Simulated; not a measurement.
## Li on Cu(111): change of the work function

Aim: the work function of Cu(111) at several coverages of Li (fcc site), and the dipole that each adsorbate carries.

Main program and level: unnamed code; plane-wave DFT, PBE, built-in PAW.

Report form: the programs' logs are mostly left out.

**1. The starting structure**

The cell holds 4 atoms: 4 Cu. Cell: a = 2.553 Å, b = 2.553 Å, c = 24.253 Å, α = 90.0°, β = 90.0°, γ = 60.0°. Vacuum lies along c.

**2. The clean slab**

The bare slab comes first, as the zero from which every change is counted. The two lowest layers are held at bulk places and the upper ones relax. The dipole correction removes the false field that a one-sided slab makes across the periodic vacuum, so each face gets a flat vacuum level of its own.

Contents of input.yaml:

```yaml
crystal:
  lattice:
    - [2.5526554801, 0.0, 0.0]
    - [1.27632774, 2.2106644929, 0.0]
    - [0.0, 0.0, 24.2527034153]
  atoms:
    - { symbol: Cu, position: [0.0, 0.0, 0.3710926508] }
    - { symbol: Cu, position: [0.3333333333, 0.3333333333, 0.4570308836] }
    - { symbol: Cu, position: [0.6666666667, 0.6666666667, 0.5429691164] }
    - { symbol: Cu, position: [0.0, 0.0, 0.6289073492] }
kpoints:
  mp_grid: { grid: [12, 12, 1] }
hamiltonian:
  xc: pbe
scf:
  occupations: { method: fermi_dirac, width: 0.1 }
  convergence: { dr2_threshold: 1.0e-08 }
efield:
  axis: 3
  dipole_correction: true
  ramp_position: 0.97
  ramp_width: 0.06
relax:
  f_tol: 0.02
  max_steps: 60
  constraints: [{ sites: [0, 1] }]
output:
  write_potential: true
  write_density: true
  volumetric_format: npy
```

Started as:

```console
> dft run input.yaml --threads 4 --pin off --max-ram 16384MiB --backend cpu --events-out ev --progress --plain --runs-dir out
```

Elapsed: 5.4 s, on 4 threads of Arm Neoverse V2, shared host; peak memory 0.46 GiB.

Hardly anything moved in the relaxation; the energy changed by under 0.2 meV an atom.

Numbers from this step:

```yaml
energy_at_zero_smearing: -26499.7681 eV
work_function_upper_face: 4.786 eV
dipole_along_the_normal: -1.78e-6 e·Å
```

Running mean over 2.084 Å of the planar mean; the ramp of the sawtooth is left out. Electron's electrostatic potential energy less the Fermi level against z:

```
z (Å)  electron's electrostatic potential energy less the Fermi level (eV)
  3.0                                                                 4.79
  3.5                                                                 4.79
  4.0                                                                 4.79
  4.5                                                                 4.78
  5.0                                                                 4.78
  5.5                                                                 4.77
  6.0                                                                 4.73
  6.5                                                                 4.60
  7.0                                                                 4.11
  7.5                                                                 2.00
  8.0                                                                -2.75
  8.5                                                                -7.12
  9.0                                                                -8.54
  9.5                                                                -8.74
 10.0                                                                -8.78
 10.5                                                                -8.81
 11.0                                                                -8.83
 11.5                                                                -8.82
 12.0                                                                -8.81
 12.5                                                                -8.81
 13.0                                                                -8.82
 13.5                                                                -8.82
 14.0                                                                -8.79
 14.5                                                                -8.76
 15.0                                                                -8.69
 15.5                                                                -8.16
 16.0                                                                -5.25
 16.5                                                               -0.203
 17.0                                                                 3.41
 17.5                                                                 4.43
 18.0                                                                 4.68
 18.5                                                                 4.76
 19.0                                                                 4.78
 19.5                                                                 4.78
 20.0                                                                 4.79
 20.5                                                                 4.79
 21.0                                                                 4.79
```

The work function of the upper face is 4.79 eV.

**3. The covered slab, k-mesh 4×4×1, coverage 0.111 ML**

System of this step: Li/Cu(111). The cell holds 37 atoms: 36 Cu and 1 Li. Its edges and angles: a = 7.658 Å, b = 7.658 Å, c = 26.489 Å, α = 90.0°, β = 90.0°, γ = 60.0°. Vacuum lies along c.

The clean slab as it ended is repeated in the plane and the adsorbate is set on one face; the cell's size fixes the coverage, and the k-mesh shrinks with it to keep the sampling density about even. Adsorbate and upper layers relax, since the dipole depends on the height.

Contents of input.yaml:

```yaml
crystal:
  lattice:
    - [7.6579664403, 1.0e-10, 0.0]
    - [3.8289832201, 6.6319934787, 0.0]
    - [0.0, 0.0, 26.4886970061]
  atoms:
    - { symbol: Cu, position: [0.0, 0.0, 0.3397675619] }
    - { symbol: Cu, position: [0.1111111111, 0.1111111111, 0.4184514803] }
    - { symbol: Cu, position: [0.2222222222, 0.2222222222, 0.4971353986] }
    - { symbol: Cu, position: [0.0, 0.0, 0.5758193169] }
    - { symbol: Cu, position: [0.0, 0.3333333333, 0.3397675619] }
    - { symbol: Cu, position: [0.1111111111, 0.4444444444, 0.4184514803] }
    - { symbol: Cu, position: [0.2222222222, 0.5555555556, 0.4971353986] }
    - { symbol: Cu, position: [0.0, 0.3333333333, 0.5758193169] }
    - { symbol: Cu, position: [0.0, 0.6666666667, 0.3397675619] }
    - { symbol: Cu, position: [0.1111111111, 0.7777777778, 0.4184514803] }
    - { symbol: Cu, position: [0.2222222222, 0.8888888889, 0.4971353986] }
    - { symbol: Cu, position: [0.0, 0.6666666667, 0.5758193169] }
    - { symbol: Cu, position: [0.3333333333, 0.0, 0.3397675619] }
    - { symbol: Cu, position: [0.4444444444, 0.1111111111, 0.4184514803] }
    - { symbol: Cu, position: [0.5555555556, 0.2222222222, 0.4971353986] }
    - { symbol: Cu, position: [0.3333333333, 0.0, 0.5758193169] }
    - { symbol: Cu, position: [0.3333333333, 0.3333333333, 0.3397675619] }
    - { symbol: Cu, position: [0.4444444444, 0.4444444444, 0.4184514803] }
    - { symbol: Cu, position: [0.5555555556, 0.5555555556, 0.4971353986] }
    - { symbol: Cu, position: [0.3333333333, 0.3333333333, 0.5758193169] }
    - { symbol: Cu, position: [0.3333333333, 0.6666666667, 0.3397675619] }
    - { symbol: Cu, position: [0.4444444444, 0.7777777778, 0.4184514803] }
    - { symbol: Cu, position: [0.5555555556, 0.8888888889, 0.4971353986] }
    - { symbol: Cu, position: [0.3333333333, 0.6666666667, 0.5758193169] }
    - { symbol: Cu, position: [0.6666666667, 0.0, 0.3397675619] }
    - { symbol: Cu, position: [0.7777777778, 0.1111111111, 0.4184514803] }
    - { symbol: Cu, position: [0.8888888889, 0.2222222222, 0.4971353986] }
    - { symbol: Cu, position: [0.6666666667, 0.0, 0.5758193169] }
    - { symbol: Cu, position: [0.6666666667, 0.3333333333, 0.3397675619] }
    - { symbol: Cu, position: [0.7777777778, 0.4444444444, 0.4184514803] }
    - { symbol: Cu, position: [0.8888888889, 0.5555555556, 0.4971353986] }
    - { symbol: Cu, position: [0.6666666667, 0.3333333333, 0.5758193169] }
    - { symbol: Cu, position: [0.6666666667, 0.6666666667, 0.3397675619] }
    - { symbol: Cu, position: [0.7777777778, 0.7777777778, 0.4184514803] }
    - { symbol: Cu, position: [0.8888888889, 0.8888888889, 0.4971353986] }
    - { symbol: Cu, position: [0.6666666667, 0.6666666667, 0.5758193169] }
    - { symbol: Li, position: [0.1111111111, 0.1111111111, 0.6602324381] }
kpoints:
  mp_grid: { grid: [4, 4, 1] }
hamiltonian:
  xc: pbe
scf:
  occupations: { method: fermi_dirac, width: 0.1 }
  convergence: { dr2_threshold: 1.0e-08 }
efield:
  axis: 3
  dipole_correction: true
  ramp_position: 0.97
  ramp_width: 0.06
relax:
  f_tol: 0.02
  max_steps: 60
  constraints:
    - { sites: [0, 1, 4, 5, 8, 9, 12, 13, 16, 17, 20, 21, 24, 25, 28, 29, 32, 33] }
output:
  write_potential: true
  write_density: true
  volumetric_format: npy
```

Run time: 9.1 min. Hardware: 4 threads; peak memory 9.6 GiB.

Relaxation path:

```
step  energy less that of the first step (eV)  largest force component (eV/Å)
   1                                   0.0000                          0.4320
   2                                  -0.0386                          0.1015
   3                                  -0.0432                          0.0400
   4                                  -0.0456                          0.0066
```

The run keeps the 6 symmetry operations that it works with, so distortions that break them were not tested.

The atoms that moved most (Å):

```
atom      dx      dy      dz  length
Li37   0.000   0.000  -0.187   0.187
 Cu4  -0.004  -0.002  -0.030   0.030
 Cu8   0.000   0.004  -0.030   0.030
Cu16   0.004  -0.002  -0.030   0.030
Cu20  -0.008  -0.005   0.021   0.023
Cu32   0.008  -0.005   0.021   0.023
Cu24   0.000   0.009   0.021   0.023
Cu27  -0.003   0.002  -0.019   0.020
```

Final coordinates:

```xyz
37
Lattice="7.6580 0.0000 0.0000 3.8290 6.6320 0.0000 0.0000 0.0000 26.4887" Properties=species:S:1:pos:R:3
Cu    0.0000    0.0000    9.0000
Cu    1.2763    0.7369   11.0842
Cu    2.5560    1.4757   13.1492
Cu   -0.0038   -0.0022   15.2231
Cu    1.2763    2.2107    9.0000
Cu    2.5527    2.9476   11.0842
Cu    3.8304    3.6836   13.1780
Cu    1.2763    2.2150   15.2231
Cu    2.5527    4.4213    9.0000
Cu    3.8290    5.1582   11.0842
Cu    5.1053    5.8913   13.1492
Cu    2.5519    4.4218   15.2583
Cu    2.5527    0.0000    9.0000
Cu    3.8290    0.7369   11.0842
Cu    5.1053    1.4754   13.1780
Cu    2.5564   -0.0022   15.2231
Cu    3.8290    2.2107    9.0000
Cu    5.1053    2.9476   11.0842
Cu    6.3802    3.6836   13.1780
Cu    3.8209    2.2060   15.2741
Cu    5.1053    4.4213    9.0000
Cu    6.3816    5.1582   11.0842
Cu    7.6609    5.8934   13.1608
Cu    5.1053    4.4307   15.2741
Cu    5.1053    0.0000    9.0000
Cu    6.3816    0.7369   11.0842
Cu    7.6547    1.4757   13.1492
Cu    5.1053   -0.0009   15.2583
Cu    6.3816    2.2107    9.0000
Cu    7.6580    2.9476   11.0842
Cu    8.9343    3.6878   13.1608
Cu    6.3897    2.2060   15.2741
Cu    7.6580    4.4213    9.0000
Cu    8.9343    5.1582   11.0842
Cu   10.2077    5.8934   13.1608
Cu    7.6588    4.4218   15.2583
Li    1.2763    0.7369   17.3019
```

This step gave:

| Property | Result |
| --- | --- |
| energy at zero smearing | -238703.2062 eV |
| work function, upper face | 2.950 eV |
| work function, lower face | 4.752 eV |
| dipole along the normal | 0.5058 e·Å |
| step between the vacuum levels | -1.802 eV |

Running mean over 2.084 Å of the planar mean; the ramp of the sawtooth is left out. Table of electron's electrostatic potential energy less the Fermi level by z:

z (Å), electron's electrostatic potential energy less the Fermi level (eV) and a bar from the least value:
```
      3.5       4.75 ##############################
      4.0       4.75 ##############################
      4.5       4.75 ##############################
      5.0       4.75 ##############################
      5.5       4.74 ##############################
      6.0       4.70 ##############################
      6.5       4.56 ##############################
      7.0       4.06 ############################
      7.5       1.99 ########################
      8.0      -2.79 #############
      8.5      -7.14 ####
      9.0      -8.58 #
      9.5      -8.77 
     10.0      -8.81 
     10.5      -8.83 
     11.0      -8.85 
     11.5      -8.86 
     12.0      -8.88 
     12.5      -8.87 
     13.0      -8.85 
     13.5      -8.82 
     14.0      -8.77 
     14.5      -8.75 
     15.0      -8.71 
     15.5      -8.23 #
     16.0      -5.57 #######
     16.5      -1.02 #################
     17.0       2.07 ########################
     17.5       2.69 #########################
     18.0       2.71 ##########################
     18.5       2.81 ##########################
     19.0       2.91 ##########################
     19.5       2.93 ##########################
     20.0       2.94 ##########################
     20.5       2.95 ##########################
     21.0       2.95 ##########################
     21.5       2.95 ##########################
     22.0       2.95 ##########################
     22.5       2.95 ##########################
     23.0       2.95 ##########################
```

The relaxation took 4 steps and lowered the energy by 0.046 eV; the largest force on the free atoms ends at 0.0066 eV/Å.

The covered face has 2.95 eV, -1.84 eV against the clean one; the bare back face has moved by -0.03 eV, a measure of how thin the slab is.

(Part 1 of 2 ends here.)

[Logs are printed without paths, hosts, clocks, repeated set-up lines and the standing remarks that a program may print on its own settings, such as how far it seeks lower states.]

[Hosts, paths, dates, database ids (printed as entryN), source tags and the programs' standing remarks are cut or masked in the printed files.]

[Maps of the electrostatic potential energy from the program leave out the sawtooth potential of an applied field or a dipole correction, so their vacuum need not be flat; planar profiles and work functions include it.]
